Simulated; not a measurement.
# InP monolayer: modes against uniaxial strain along the armchair direction, normal to a, with the width clamped, part 3 of 3

Aim: how do the optical modes of InP monolayer shift and split under this strain?

DFT PBE, scalar-relativistic, plane waves, PAW; PAW set soft_1.

So far, highest optical mode at the zone centre (no LO-TO term) (cm⁻¹): step 4 (modes at rest) 333; step 6 (strain 5 %) 308.

### Step 7. Relaxation of a member: uniaxial strain of -3 % along the armchair direction, normal to a, with the width clamped

The cell takes a uniaxial strain of -3 % along the armchair direction, normal to a, with the width clamped. The cell is held, and the atoms relax in it.

Input file input.yaml:

```yaml
crystal:
  lattice:
    - [4.2224802749, 0.0, 0.0]
    - [-2.1112401374, 3.5470719296, 0.0]
    - [0.0, 0.0, 24.8]
  atoms:
    - { symbol: In, position: [0.3319775903, 0.6639551807, 0.4138851926] }
    - { symbol: P, position: [0.6680224097, 0.3360448193, 0.3925664203] }
  periodic: [true, true, false]
kpoints:
  mp_grid: { grid: [9, 9, 1] }
hamiltonian:
  xc: pbe
  pseudopotentials: { kind: paw, paw: { folder: soft_1 } }
scf:
  occupations: { method: gaussian, width: 0.02 }
output:
  forces: true
  stress: true
  eigenvalues: true
relax:
  adjacent_minimum: "off"
  f_tol: 0.001
  max_steps: 60
```

On the command line:

```sh
> dft run input.yaml --threads 4 --pin off --max-ram 16384MiB --backend cpu --events-out ev --progress --plain --runs-dir out
```

Numbers of over 12 decimals in the logs are rounded to 6 here.

Log:

```text
[...]
Crystal: 2 atoms, lattice volume = 371.441 Å³
Basis set: ecut = 420 eV, 7211 PW (Γ), exchange–correlation on 60×60×360 points (8 copies of the dense FFT grid, shifted against one another)
Bands: 13, of which v1, the nominal top of the filled ones, is band 9 counted from 1 (8 counted from 0)
Symmetry: 2 space group operations
[...]
--- Relaxed structure (4 steps of the walk, 4 accepted, 0 SCFs on fresh bases) ---
  F+E_penalty+E_count = -6353.18479793 eV   max|allowed force component| = 2.919e-5 eV/Å
  cell:  # Å, volume = 371.4405 Å³
    - [4.2224802749, -2.9760259626340136e-11, 0.0]
    - [-2.111240137425, 3.547072, 0.0]
    - [0.0, 0.0, 24.8]
  atoms:
    - { symbol: In, position: [0.331230, 0.662461, 0.414297] }
    - { symbol: P, position: [0.668770, 0.337539, 0.392154] }
[key lines of the parts left out:]
SCF converged after 5 iterations
Free energy (F): -6353.184798 eV
Fermi energy:    -4.436277 eV
P = ½ c Tr σ = 1.0238 N/m
```

Elapsed: 13 s, on 4 threads of Arm Neoverse V2, shared host; peak memory 0.64 GiB; 51 s of CPU time.

The steps of the relaxation:

| step | energy less that of the first step (eV) | largest force component (eV/Å) |
| --- | --- | --- |
| 1 | 0.0000 | 0.1197 |
| 2 | -0.0009 | 0.0153 |
| 3 | -0.0010 | 0.0015 |
| 4 | -0.0010 | 0.0000 |

Forces are held to the 2 operations that the run works with; a distortion that breaks them can't arise in this run.

The atoms that moved most (Å):

| atom | dx | dy | dz | length |
| --- | --- | --- | --- | --- |
| In1 | 0.000 | -0.005 | 0.010 | 0.012 |
| P2 | 0.000 | 0.005 | -0.010 | 0.012 |

The relaxed structure:

```
In P
1.0
     4.22248    0.00000    0.00000
    -2.11124    3.54707    0.00000
     0.00000    0.00000   24.80000
In P
1 1
Direct
  0.33123 0.66246 0.41430
  0.66877 0.33754 0.39215
```

This step gave:

```yaml
gap_on_the_k_mesh: 1.319 eV
area_per_atom: 7.489 Å²
```

The largest force component left is 0.029 meV/Å.

### Step 8. Zone-centre modes of the member: uniaxial strain of -3 % along the armchair direction, normal to a, with the width clamped

The zone-centre modes follow for uniaxial strain of -3 % along the armchair direction, normal to a, with the width clamped.

input.yaml, the sections that differ from step 7:

```yaml
crystal:
  lattice:
    - [4.2224802749, 0.0, 0.0]
    - [-2.1112401374, 3.5470719296, 0.0]
    - [0.0, 0.0, 24.8]
  atoms:
    - { symbol: In, position: [0.3312304334, 0.6624608668, 0.4142973545] }
    - { symbol: P, position: [0.6687695666, 0.3375391332, 0.3921542584] }
  periodic: [true, true, false]
scf:
  occupations: { method: fixed }
output:
  eigenvalues: true
phonons:
  method: dfpt
# kpoints, hamiltonian: as in step 7
# relax: removed
```

Log:

```text
[...]
Crystal: 2 atoms, lattice volume = 371.441 Å³
Basis set: ecut = 420 eV, 7211 PW (Γ), exchange–correlation on 60×60×360 points (8 copies of the dense FFT grid, shifted against one another)
Bands: 13, of which v1, the nominal top of the filled ones, is band 9 counted from 1 (8 counted from 0)
Symmetry: 2 space group operations
k-points: 25 of 81 (time reversal used)
[...]
k-point 2: bands = [... 5 lower, -14.8338, -7.9694, -6.4054, -6.0111, -2.6630, -1.5583 (-1.5583°), -0.0433, 0.3756]
  k-point 24: bands = [... 5 lower, -14.1789, -9.6165, -7.1796, -5.7508, -2.5884, -0.2472 (-0.2472°), 0.1677, 1.0102]
  ° read free of the cell's end (the report's vacuum.weakly_bound_levels)
[...]
ASR residual: 8.557e-5 → 0.000e0 eV/Å²; symmetrization residual: 2.506e-5 eV/Å²
  ASR residual per site (eV/Å²): 8.56e-5 6.95e-5
  Γ frequencies (cm⁻¹): 0.00 0.00 0.00 143.26 346.56 347.23
[...]
[key lines of the parts left out:]
SCF converged after 11 iterations
Free energy (F): -6353.184798 eV
Fermi energy:    -5.095927 eV
```

Elapsed: 20 s, on 4 threads; peak memory 0.97 GiB; 75 s of CPU time.

Numbers from this step:

```yaml
sum_rule_residual_before_enforcement: 8.56e-5 eV/Å²
highest_optical_mode_at_the_zone_centre_no_lo_to_term: 347.2 cm⁻¹
lowest_optical_zone_centre_mode: 143.3 cm⁻¹
```

Without the LO-TO term. Patterns of degenerate modes are one choice out of their space. The modes at Γ (shares of kinetic energy by element, %):

| mode | frequency (cm⁻¹) | symmetry | In % | P % |
| --- | --- | --- | --- | --- |
| 1 | 0.0 | acoustic | 79 | 21 |
| 2 | 0.0 | acoustic | 79 | 21 |
| 3 | 0.0 | acoustic | 79 | 21 |
| 4 | 143.3 | A' | 21 | 79 |
| 5 | 346.6 | A' | 21 | 79 |
| 6 | 347.2 | A'' | 21 | 79 |

The lowest optical mode is real, 143 cm⁻¹, and the highest lies at 347.2 cm⁻¹.

Between step 4 and this run (strain -3 %) the value for the highest optical mode at the zone centre (no LO-TO term) moves from 333 cm⁻¹ to 347 cm⁻¹ (+4 %).

### Step 9. The series together

The members are set side by side, also those not shown above.

Energies are extrapolated to zero smearing, and E0 is that at rest; the cell is clamped and the atoms are relaxed. State of the crystal along the series:

| strain (%) | E - E0 (meV/atom) | gap on mesh (eV) |
| --- | --- | --- |
| -3 | 10.29 | 1.319 |
| -2 | 4.558 | 1.272 |
| -1 | 1.134 | 1.155 |
| 0 | 0 | 1.036 |
| 1 | 1.121 | 0.9174 |
| 2 | 4.454 | 0.7994 |
| 3 | 9.942 | 0.6846 |
| 4 | 17.52 | 0.571 |
| 5 | 27.1 | 0.461 |

Optical modes are counted from below at rest and tracked from member to member by their patterns, and modes that stay within 0.3 cm⁻¹ of each other stand once; labels, where given, are those at rest, then, where named, those of the strained cell; the cell is clamped and the atoms are relaxed. Optical modes along the series:

| strain (%) | optical mode 1 A1 to A' (cm⁻¹) | optical mode 2 E to A' single part (cm⁻¹) | optical mode 3 E to A'' single part (cm⁻¹) |
| --- | --- | --- | --- |
| -3 | 143.3 | 346.6 | 347.2 |
| -2 | 138.5 | 342.8 | 342.8 |
| -1 | 134 | 338.4 | 338.2 |
| 0 | 129.9 | 333.5 | 333.5 |
| 1 | 126.1 | 327.9 | 328.6 |
| 2 | 122.7 | 321.8 | 323.6 |
| 3 | 120 | 315.1 | 318.5 |
| 4 | 117.6 | 307.9 | 313.4 |
| 5 | 115.7 | 300.2 | 308.3 |

Value and slope at zero strain of a cubic (a lower polynomial where under five rows exist) through the rows within 2 % of rest. Slopes at rest:

| mode | frequency (cm⁻¹) | shift per percent of strain (cm⁻¹) |
| --- | --- | --- |
| optical mode 1 A1 to A' | 129.9 | -3.98 |
| optical mode 2 E to A' single part | 333.5 | -5.27 |
| optical mode 3 E to A'' single part | 333.5 | -4.81 |

### Step 10. Summary of results

| Property | Result |
| --- | --- |
| members | 9 |
| highest optical mode at the zone centre (no LO-TO term), at rest | 333.5 cm⁻¹ |
| optical mode 1 A1 to A', shift per percent | -3.98 cm⁻¹ |
| optical mode 2 E to A' single part, shift per percent | -5.27 cm⁻¹ |
| optical mode 3 E to A'' single part, shift per percent | -4.81 cm⁻¹ |

In words: The strain lowers the symmetry: the level at 333.5 cm⁻¹ splits, into 300.2 and 308.3 cm⁻¹ at +5 %. The fastest shift in the table of slopes is -5.3 cm⁻¹ for each percent (optical mode 2 E to A' single part). The width is clamped, so the contraction across the strain that a free sheet shows is left out. These are harmonic frequencies at zero temperature: anharmonic shifts, linewidths and thermal expansion are left out. The starting cell was built on a prototype and not taken from a measurement. Only the zone centre was solved, so an instability at another wavevector cannot show here. In a sheet the LO-TO splitting vanishes at the zone centre, so no such term is missing here.

[Logs are printed without paths, hosts, clocks, repeated set-up lines and the standing remarks that a program may print on its own settings, such as how far it seeks lower states.]

[Hosts, paths, dates, database ids (printed as entryN), source tags and the programs' standing remarks are cut or masked in the printed files.]
